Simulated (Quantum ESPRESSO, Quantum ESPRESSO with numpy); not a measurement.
# Strain and the band edges of GaBAs2 (invented, CuAu-ordered zincblende type), part 2 of 2

Wanted: volume and shear deformation potentials of GaBAs2 (invented, CuAu-ordered zincblende type), with elastic constants from the same runs. The cell was relaxed beforehand at this level; its volume lies 5.3 % over that of the starting entry.

Quantum ESPRESSO 7.5; DFT PBE, scalar-relativistic, plane waves, SSSP efficiency pseudopotentials.

So far. Step 2 (Ground state): At this level the gap is 0.42 eV on the k-mesh of the self-consistent run, which can miss the band edges. Step 3 (Effective masses): The refined gap is 0.425 eV, within a few meV of the value on the ground-state mesh.

## Step 9: Strained cell: along x, +1 %

The input, bands.in:

```
&CONTROL
  verbosity = 'high'
  calculation   = 'bands'
  prefix        = 'x'
  outdir        = './tmp'
  pseudo_dir    = './pseudo'
/
&SYSTEM
  nbnd = 21
  ibrav       = 0
  nat         = 4
  ntyp        = 3
  ecutwfc     = 60.0
  ecutrho     = 480.0
  occupations = 'fixed'
/
&ELECTRONS
  diago_full_acc = .true.
  diago_thr_init = 1.0d-9
  conv_thr         = 1.0d-10
  mixing_beta      = 0.7
  electron_maxstep = 100
/
ATOMIC_SPECIES
 B      10.8100  B.upf
 Ga     69.7230  Ga.upf
 As     74.9216  As.upf
CELL_PARAMETERS angstrom
     3.730746437    0.000000000    0.000000000
     0.000000000    3.693808353    0.000000000
     0.000000000    0.000000000    5.415677181
ATOMIC_POSITIONS crystal
 B      0.000000000   0.000000000  -0.000066612
 Ga     0.500000000   0.500000000   0.499183266
 As     0.000000000   0.500000000   0.212783455
 As     0.500000000   0.000000000   0.788099891
K_POINTS crystal
 5
   0.500000000  0.500000000  0.000000000 1
   0.000000000  0.500000000  0.500000000 1
   0.500000000  0.000000000  0.500000000 1
   0.000000000  0.000000000  0.000000000 1
   0.000000000  0.000000000  0.000000000 1
```

Run with:

```bash
OMP_NUM_THREADS=1 mpirun -n 4 pw.x -nk 4 -in bands.in > bands.out
```

Output:

```text
[banner, memory and clock lines left out]
Program PWSCF v.7.5

     file Ga.upf: wavefunction(s)  4S renormalized

     Atomic positions and unit cell read from directory:
     ./tmp/x.save/

     Message from routine setup:
     using ibrav=0 with symmetry is DISCOURAGED, use correct ibrav instead

     G-vector sticks info

     bravais-lattice index     =            0
     lattice parameter (alat)  =       7.0501  a.u.
     unit-cell volume          =     503.6391 (a.u.)^3
     number of atoms/cell      =            4
     number of atomic types    =            3
[...]
11.6986  12.0748  12.1224  14.8466  16.1053

          k = 0.5000 0.0000 0.3444 (  3956 PWs)   bands (ev):

[...]
11.7923  12.1421  12.1704  14.8656  16.2039

          k = 0.0000 0.0000 0.0000 (  3961 PWs)   bands (ev):

[...]
10.4830  10.6075  10.8809  15.2954  17.0176

     [... levels at further points cut ...]
          k = 0.0000 0.0000 0.0000 (  3961 PWs)   bands (ev):

    -7.6582  -7.5436  -7.5433  -7.5099  -7.5002  -6.4802  -3.4154  -0.3588
     3.6990   3.7983   6.9639   7.4675   7.5577   8.0921   8.2508   9.3877
    10.4830  10.6075  10.8809  15.2954  17.0176

     XML data file, pseudopotentials, collected wavefunctions
```

Run time: 9.1 s. Hardware: 4 MPI ranks of Arm Neoverse V1, shared host; peak memory 0.17 GiB; 36 s of CPU time.

From the highest filled level of the list; bands 1 to 13 are filled. Levels at the listed points:

```csv
k1,k2,k3,band 11 (eV),band 12 (eV),band 13 (eV),band 14 (eV),band 15 (eV),band 16 (eV)
0.5,0.5,0,-3.647,-3.624,-3.133,0.4298,0.947,1.003
0,0.5,0.5,-1.877,-1.87,-0.859,0.4658,1.046,3.29
0.5,0,0.5,-1.854,-1.83,-0.7417,0.585,1.095,3.287
0,0,0,-0.5938,-0.0901,0,0.5344,0.6932,1.83
0,0,0,-0.5938,-0.0901,0,0.5344,0.6932,1.83
```

## Step 10: Ground state of the strained cell: along x, -1 %

The same strain reversed: the difference of the two runs gives the linear term.

The cell differs from the one that the last finished run ended in (a 3.731 → 3.657 Å).

The input, relax.in:

```
&CONTROL
  calculation   = 'relax'
  prefix        = 'x'
  outdir        = './tmp'
  pseudo_dir    = './pseudo'
  tprnfor       = .true.
  tstress       = .true.
  forc_conv_thr = 1.5d-04
  etot_conv_thr = 1.0d-06
  nstep         = 40
/
&SYSTEM
  ibrav       = 0
  nat         = 4
  ntyp        = 3
  ecutwfc     = 60.0
  ecutrho     = 480.0
  occupations = 'fixed'
  nbnd        = 15
/
&ELECTRONS
  conv_thr         = 1.0d-10
  mixing_beta      = 0.7
  electron_maxstep = 100
/
&IONS
/
ATOMIC_SPECIES
 B      10.8100  B.upf
 Ga     69.7230  Ga.upf
 As     74.9216  As.upf
CELL_PARAMETERS angstrom
     3.656870269    0.000000000    0.000000000
     0.000000000    3.693808353    0.000000000
     0.000000000    0.000000000    5.415677181
ATOMIC_POSITIONS crystal
 B      0.000000000   0.000000000   0.000000000
 Ga     0.500000000   0.500000000   0.500000000
 As     0.000000000   0.500000000   0.212161112
 As     0.500000000   0.000000000   0.787838888
K_POINTS automatic
 6 6 6 0 0 0
```

Run with:

```bash
OMP_NUM_THREADS=1 mpirun -n 4 pw.x -nk 4 -in relax.in > relax.out
```

Output:

```text
[banner, memory and clock lines left out]
Program PWSCF v.7.5

     file Ga.upf: wavefunction(s)  4S renormalized
     Message from routine setup:
     using ibrav=0 with symmetry is DISCOURAGED, use correct ibrav instead

     G-vector sticks info

     bravais-lattice index     =            0
     lattice parameter (alat)  =       6.9105  a.u.
     unit-cell volume          =     493.6661 (a.u.)^3
     number of atoms/cell      =            4
     number of atomic types    =            3
[...]
bfgs converged in   5 scf cycles and   4 bfgs steps
     (criteria: energy <  1.0E-06 Ry, force <  1.5E-04 Ry/Bohr)

     End of BFGS Geometry Optimization

     Final energy             =    -320.7139393905 Ry

     File ./tmp/x.bfgs deleted, as requested
Begin final coordinates

ATOMIC_POSITIONS (crystal)
[...]
As               0.0000000000        0.5000000000        0.2115250939
As               0.5000000000        0.0000000000        0.7875408125
End final coordinates

     XML data file, charge density, pseudopotentials, collected wavefunctions
[key lines of the parts left out:]
!    total energy              =    -320.71393939 Ry
convergence has been achieved in   9 iterations
```

It took 2.5 min on 4 MPI ranks; peak memory 0.18 GiB; 9.8 min of CPU time.

No atom moved by 0.005 Å in the relaxation.

## Step 11: Strained cell: along x, -1 %

Edit bands.in of step 9 so:

```diff
@@ -28,3 +28,3 @@
 CELL_PARAMETERS angstrom
-     3.730746437    0.000000000    0.000000000
+     3.656870269    0.000000000    0.000000000
      0.000000000    3.693808353    0.000000000
@@ -32,6 +32,6 @@
 ATOMIC_POSITIONS crystal
- B      0.000000000   0.000000000  -0.000066612
- Ga     0.500000000   0.500000000   0.499183266
- As     0.000000000   0.500000000   0.212783455
- As     0.500000000   0.000000000   0.788099891
+ B      0.000000000   0.000000000   0.000112614
+ Ga     0.500000000   0.500000000   0.500821479
+ As     0.000000000   0.500000000   0.211525094
+ As     0.500000000   0.000000000   0.787540812
 K_POINTS crystal
```

Run with:

```bash
OMP_NUM_THREADS=1 mpirun -n 4 pw.x -nk 4 -in bands.in > bands.out
```

Output:

```text
[banner, memory and clock lines left out]
Program PWSCF v.7.5

     file Ga.upf: wavefunction(s)  4S renormalized

     Atomic positions and unit cell read from directory:
     ./tmp/x.save/

     Message from routine setup:
     using ibrav=0 with symmetry is DISCOURAGED, use correct ibrav instead

     G-vector sticks info

     bravais-lattice index     =            0
     lattice parameter (alat)  =       6.9105  a.u.
     unit-cell volume          =     493.6661 (a.u.)^3
     number of atoms/cell      =            4
     number of atomic types    =            3
[...]
12.0980  12.4386  12.4855  15.1624  16.4952

          k = 0.5000 0.0000 0.3376 (  3900 PWs)   bands (ev):

[...]
12.0037  12.3857  12.4073  15.1350  16.3917

          k = 0.0000 0.0000 0.0000 (  3889 PWs)   bands (ev):

[...]
10.7391  10.8668  11.1797  15.6239  17.4176

     [... levels at further points cut ...]
          k = 0.0000 0.0000 0.0000 (  3889 PWs)   bands (ev):

    -7.4507  -7.3295  -7.3290  -7.2988  -7.2836  -6.3851  -3.2616  -0.2526
     3.9086   4.0144   7.1708   7.7573   7.8560   8.4131   8.5511   9.7577
    10.7391  10.8668  11.1797  15.6239  17.4176

     XML data file, pseudopotentials, collected wavefunctions
```

The job ended after 8.6 s (4 MPI ranks; peak memory 0.17 GiB; 34 s of CPU time).

From the highest filled level of the list; bands 1 to 13 are filled. Levels at the listed points:

```csv
k1,k2,k3,band 11 (eV),band 12 (eV),band 13 (eV),band 14 (eV),band 15 (eV),band 16 (eV)
0.5,0.5,0,-3.785,-3.762,-3.267,0.3234,0.8418,0.8981
0,0.5,0.5,-1.984,-1.955,-0.7362,0.6158,1.081,3.199
0.5,0,0.5,-2.004,-1.993,-0.8587,0.4955,1.036,3.193
0,0,0,-0.6852,-0.0986,0,0.5572,0.6951,1.902
0,0,0,-0.6852,-0.0986,0,0.5572,0.6951,1.902
```

## Step 12: Ground state of the strained cell: along z, +1 %

A stretch along z gives the potentials and stresses for that axis.

The cell differs from the one that the last finished run ended in (a 3.657 → 3.694 Å, c 5.416 → 5.470 Å).

Edit relax.in of step 10 so:

```diff
@@ -32,5 +32,5 @@
 CELL_PARAMETERS angstrom
-     3.656870269    0.000000000    0.000000000
+     3.693808353    0.000000000    0.000000000
      0.000000000    3.693808353    0.000000000
-     0.000000000    0.000000000    5.415677181
+     0.000000000    0.000000000    5.469833953
 ATOMIC_POSITIONS crystal
```

Run with:

```bash
OMP_NUM_THREADS=1 mpirun -n 4 pw.x -nk 4 -in relax.in > relax.out
```

Output:

```text
[banner, memory and clock lines left out]
Program PWSCF v.7.5

     file Ga.upf: wavefunction(s)  4S renormalized
     Message from routine setup:
     using ibrav=0 with symmetry is DISCOURAGED, use correct ibrav instead

     G-vector sticks info

     bravais-lattice index     =            0
     lattice parameter (alat)  =       6.9803  a.u.
     unit-cell volume          =     503.6391 (a.u.)^3
     number of atoms/cell      =            4
     number of atomic types    =            3
[...]
(criteria: energy <  1.0E-06 Ry, force <  1.5E-04 Ry/Bohr)

     End of BFGS Geometry Optimization

     Final energy             =    -320.7140258695 Ry
Begin final coordinates

ATOMIC_POSITIONS (crystal)
B                0.0000000000        0.0000000000        0.0000000000
Ga               0.5000000000        0.5000000000        0.5000000000
As               0.0000000000        0.5000000000        0.2121611120
As               0.5000000000        0.0000000000        0.7878388880
End final coordinates

     XML data file, charge density, pseudopotentials, collected wavefunctions
[key lines of the parts left out:]
!    total energy              =    -320.71402587 Ry
convergence has been achieved in  13 iterations
```

Run time: 32 s. Hardware: 4 MPI ranks; peak memory 0.18 GiB; 2.1 min of CPU time.

## Step 13: Strained cell: along z, +1 %

Edit bands.in of step 11 so:

```diff
@@ -28,10 +28,10 @@
 CELL_PARAMETERS angstrom
-     3.656870269    0.000000000    0.000000000
+     3.693808353    0.000000000    0.000000000
      0.000000000    3.693808353    0.000000000
-     0.000000000    0.000000000    5.415677181
+     0.000000000    0.000000000    5.469833953
 ATOMIC_POSITIONS crystal
- B      0.000000000   0.000000000   0.000112614
- Ga     0.500000000   0.500000000   0.500821479
- As     0.000000000   0.500000000   0.211525094
- As     0.500000000   0.000000000   0.787540812
+ B      0.000000000   0.000000000   0.000000000
+ Ga     0.500000000   0.500000000   0.500000000
+ As     0.000000000   0.500000000   0.212161112
+ As     0.500000000   0.000000000   0.787838888
 K_POINTS crystal
```

Run with:

```bash
OMP_NUM_THREADS=1 mpirun -n 4 pw.x -nk 4 -in bands.in > bands.out
```

Output:

```text
[banner, memory and clock lines left out]
Program PWSCF v.7.5

     file Ga.upf: wavefunction(s)  4S renormalized

     Atomic positions and unit cell read from directory:
     ./tmp/x.save/

     Message from routine setup:
     using ibrav=0 with symmetry is DISCOURAGED, use correct ibrav instead

     G-vector sticks info

     bravais-lattice index     =            0
     lattice parameter (alat)  =       6.9803  a.u.
     unit-cell volume          =     503.6391 (a.u.)^3
     number of atoms/cell      =            4
     number of atomic types    =            3
[...]
11.7842  12.1659  12.1950  14.8513  16.1753

          k = 0.5000 0.0000 0.3377 (  3948 PWs)   bands (ev):

[...]
11.7842  12.1659  12.1950  14.8513  16.1753

          k = 0.0000 0.0000 0.0000 (  3953 PWs)   bands (ev):

[...]
10.5379  10.5379  10.9313  15.3037  17.0260

     [... levels at further points cut ...]
          k = 0.0000 0.0000 0.0000 (  3953 PWs)   bands (ev):

    -7.6650  -7.5485  -7.5485  -7.5170  -7.5088  -6.4775  -3.4605  -0.4198
     3.8161   3.8161   6.9079   7.5600   7.5600   8.1694   8.2858   9.4260
    10.5379  10.5379  10.9313  15.3037  17.0260

     XML data file, pseudopotentials, collected wavefunctions
```

Wall time 8.7 s (4 MPI ranks); peak memory 0.17 GiB.

From the highest filled level of the list; bands 1 to 13 are filled. Levels at the listed points:

```csv
k1,k2,k3,band 11 (eV),band 12 (eV),band 13 (eV),band 14 (eV),band 15 (eV),band 16 (eV)
0.5,0.5,0,-3.661,-3.661,-3.165,0.3703,0.9332,0.9332
0,0.5,0.5,-1.937,-1.916,-0.718,0.5482,0.9984,3.222
0.5,0,0.5,-1.937,-1.916,-0.718,0.5482,0.9984,3.222
0,0,0,-0.6521,0,0,0.6094,0.7258,1.866
0,0,0,-0.6521,0,0,0.6094,0.7258,1.866
```

## Step 14: Ground state of the strained cell: along z, -1 %

The opposite sign, so that central differences cancel the even orders.

The cell differs from the one that the last finished run ended in (c 5.470 → 5.362 Å).

Edit relax.in of step 12 so:

```diff
@@ -34,3 +34,3 @@
      0.000000000    3.693808353    0.000000000
-     0.000000000    0.000000000    5.469833953
+     0.000000000    0.000000000    5.361520409
 ATOMIC_POSITIONS crystal
```

Run with:

```bash
OMP_NUM_THREADS=1 mpirun -n 4 pw.x -nk 4 -in relax.in > relax.out
```

Output:

```text
[banner, memory and clock lines left out]
Program PWSCF v.7.5

     file Ga.upf: wavefunction(s)  4S renormalized
     Message from routine setup:
     using ibrav=0 with symmetry is DISCOURAGED, use correct ibrav instead

     G-vector sticks info

     bravais-lattice index     =            0
     lattice parameter (alat)  =       6.9803  a.u.
     unit-cell volume          =     493.6661 (a.u.)^3
     number of atoms/cell      =            4
     number of atomic types    =            3
[...]
(criteria: energy <  1.0E-06 Ry, force <  1.5E-04 Ry/Bohr)

     End of BFGS Geometry Optimization

     Final energy             =    -320.7139649038 Ry
Begin final coordinates

ATOMIC_POSITIONS (crystal)
B                0.0000000000        0.0000000000        0.0000000000
Ga               0.5000000000        0.5000000000        0.5000000000
As               0.0000000000        0.5000000000        0.2121611120
As               0.5000000000        0.0000000000        0.7878388880
End final coordinates

     XML data file, charge density, pseudopotentials, collected wavefunctions
[key lines of the parts left out:]
!    total energy              =    -320.71396490 Ry
convergence has been achieved in  13 iterations
```

The job ended after 30 s (4 MPI ranks; peak memory 0.18 GiB; 2 min of CPU time).

## Step 15: Strained cell: along z, -1 %

Edit bands.in of step 13 so:

```diff
@@ -30,3 +30,3 @@
      0.000000000    3.693808353    0.000000000
-     0.000000000    0.000000000    5.469833953
+     0.000000000    0.000000000    5.361520409
 ATOMIC_POSITIONS crystal
```

Run with:

```bash
OMP_NUM_THREADS=1 mpirun -n 4 pw.x -nk 4 -in bands.in > bands.out
```

Output:

```text
[banner, memory and clock lines left out]
Program PWSCF v.7.5

     file Ga.upf: wavefunction(s)  4S renormalized

     Atomic positions and unit cell read from directory:
     ./tmp/x.save/

     Message from routine setup:
     using ibrav=0 with symmetry is DISCOURAGED, use correct ibrav instead

     G-vector sticks info

     bravais-lattice index     =            0
     lattice parameter (alat)  =       6.9803  a.u.
     unit-cell volume          =     493.6661 (a.u.)^3
     number of atoms/cell      =            4
     number of atomic types    =            3
[...]
12.0097  12.3592  12.3912  15.1544  16.4239

          k = 0.5000 0.0000 0.3445 (  3880 PWs)   bands (ev):

[...]
12.0097  12.3592  12.3912  15.1544  16.4239

          k = 0.0000 0.0000 0.0000 (  3897 PWs)   bands (ev):

[...]
10.8106  10.8106  11.1127  15.6132  17.4114

     [... levels at further points cut ...]
          k = 0.0000 0.0000 0.0000 (  3897 PWs)   bands (ev):

    -7.4440  -7.3243  -7.3243  -7.2913  -7.2751  -6.3875  -3.2131  -0.1890
     3.8919   3.8919   7.2298   7.7574   7.7574   8.4136   8.4238   9.7425
    10.8106  10.8106  11.1127  15.6132  17.4114

     XML data file, pseudopotentials, collected wavefunctions
```

Elapsed: 8.2 s, on 4 MPI ranks; peak memory 0.17 GiB.

From the highest filled level of the list; bands 1 to 13 are filled. Levels at the listed points:

```csv
k1,k2,k3,band 11 (eV),band 12 (eV),band 13 (eV),band 14 (eV),band 15 (eV),band 16 (eV)
0.5,0.5,0,-3.651,-3.651,-3.136,0.4805,1.01,1.01
0,0.5,0.5,-1.824,-1.809,-0.7867,0.6246,1.229,3.365
0.5,0,0.5,-1.824,-1.809,-0.7867,0.6246,1.229,3.365
0,0,0,-0.5277,0,0,0.6562,0.6664,1.985
0,0,0,-0.5277,0,0,0.6562,0.6664,1.985
```

## Step 16: Deformation potentials

Levels of different cells share no zero. Differences between bands need none; single edges are taken against the potential at the nuclei and a deep semicore band.

This step: DFT PBE, scalar-relativistic, plane waves, SSSP efficiency pseudopotentials (Quantum ESPRESSO with numpy post-processing).

This step gave:

```yaml
modulus_for_uniform_scaling_voigt: 87.8 GPa
conduction_volume_potential: -1.032 eV, from the deepest semicore band
valence_volume_potential: -2.6 eV, from the deepest semicore band
longitudinal_constants: 179.3, 179.3, 169.1 GPa, along x, y and z of the run's Cartesian frame, ions relaxed
effective_acoustic_potentials: 3.24, 4.61 eV, electrons and holes, as the scattering model takes them: the volume part, with a shear part where a uniaxial potential or b and d were obtained; below cubic symmetry the r.m.s. over the strain directions that were run, each counted once
bulk_modulus: 87.6 GPa
volume_deformation_potential_of_the_gap: 1.568 eV, dE_gap/dlnV
pressure_coefficient_of_the_gap: -22.5 meV/GPa
```

Central differences at +-0.01; hydro per unit volume strain; mean over a degenerate set; potential at the nuclei: smooth potential under a Gaussian of 0.2 Å, mean over atoms; neither reference gives absolute potentials. Deformation, by row:

```csv
strain,band,point,kx (Å⁻¹),ky (Å⁻¹),kz (Å⁻¹),"dE/d(strain), from the electrostatic potential at the nuclei (eV)",the same from the deepest semicore band (eV),lowest branch less the mean (eV),highest branch less the mean (eV)
hydro,conduction,M,-0.851,-0.851,0,1.304,-1.032,-,-
hydro,conduction,R,0,-0.851,-0.58,-2.692,-5.028,-,-
hydro,conduction,Γ,0,0,0,-1.905,-4.241,-,-
hydro,valence,Γ,0,0,0,-0.265,-2.6,0,0
xx,conduction,M,-0.851,-0.851,0,3.364,0.724,-,-
xx,conduction,R,0,-0.851,-0.58,-9.451,-12.09,-,-
xx,conduction,R,-0.851,0,-0.58,2.517,-0.122,-,-
xx,conduction,Γ,0,0,0,-3.095,-5.734,-,-
xx,valence,Γ,0,0,0,-1.742,-4.381,-4.719,4.719
zz,conduction,M,-0.851,-0.851,0,-2.807,-4.523,-,-
zz,conduction,R,0,-0.851,-0.58,-1.116,-2.832,-,-
zz,conduction,Γ,0,0,0,0.363,-1.353,-,-
zz,valence,Γ,0,0,0,2.704,0.988,0,0
```

One per cent more volume, by uniform scaling, moves the gap of 0.42 eV by +16 meV.

## Step 17: Results

* modulus for uniform scaling (Voigt): 87.8 GPa
* conduction volume potential: -1.032 eV, from the deepest semicore band
* valence volume potential: -2.6 eV, from the deepest semicore band
* longitudinal constants: 179.3, 179.3, 169.1 GPa, along x, y and z of the run's Cartesian frame, ions relaxed
* effective acoustic potentials: 3.24, 4.61 eV, electrons and holes, as the scattering model takes them: the volume part, with a shear part where a uniaxial potential or b and d were obtained; below cubic symmetry the r.m.s. over the strain directions that were run, each counted once
* bulk modulus: 87.6 GPa
* volume deformation potential of the gap: 1.568 eV, dE_gap/dlnV
* pressure coefficient of the gap: -22.5 meV/GPa

What this shows: The gap changes by 1.57 eV per unit of uniform volume strain, and by -22 meV per GPa of hydrostatic pressure. Uniform shrinking of the cell narrows the gap. Pressure strains the axes unevenly, so the pressure coefficient follows from the strain along each axis and is not the volume potential over the bulk modulus. Differences between bands need no reference. Shifts of a single edge depend on the reference, and neither one used here is absolute. The order of the valleys is fragile: by their volume potentials in PBE the R valley drops below the M valley at a volume change of about +4.1 %. Spin–orbit coupling is left out, which can shift and split bands of the heavier elements. The structure was built on a prototype and is not known to exist; its stability against other structures was not tested. Below cubic symmetry pressure strains the axes unequally, so the pressure coefficient is built from the potentials along the axes and differs from −a/B.

[Launcher and loader lines and one remark on files are left out of these logs.]

[Logs are printed without paths, hosts, clocks, repeated set-up lines and the standing remarks that a program may print on its own settings, such as how far it seeks lower states.]

[Hosts, paths, dates, database ids (printed as entryN), source tags and the programs' standing remarks are cut or masked in the printed files.]
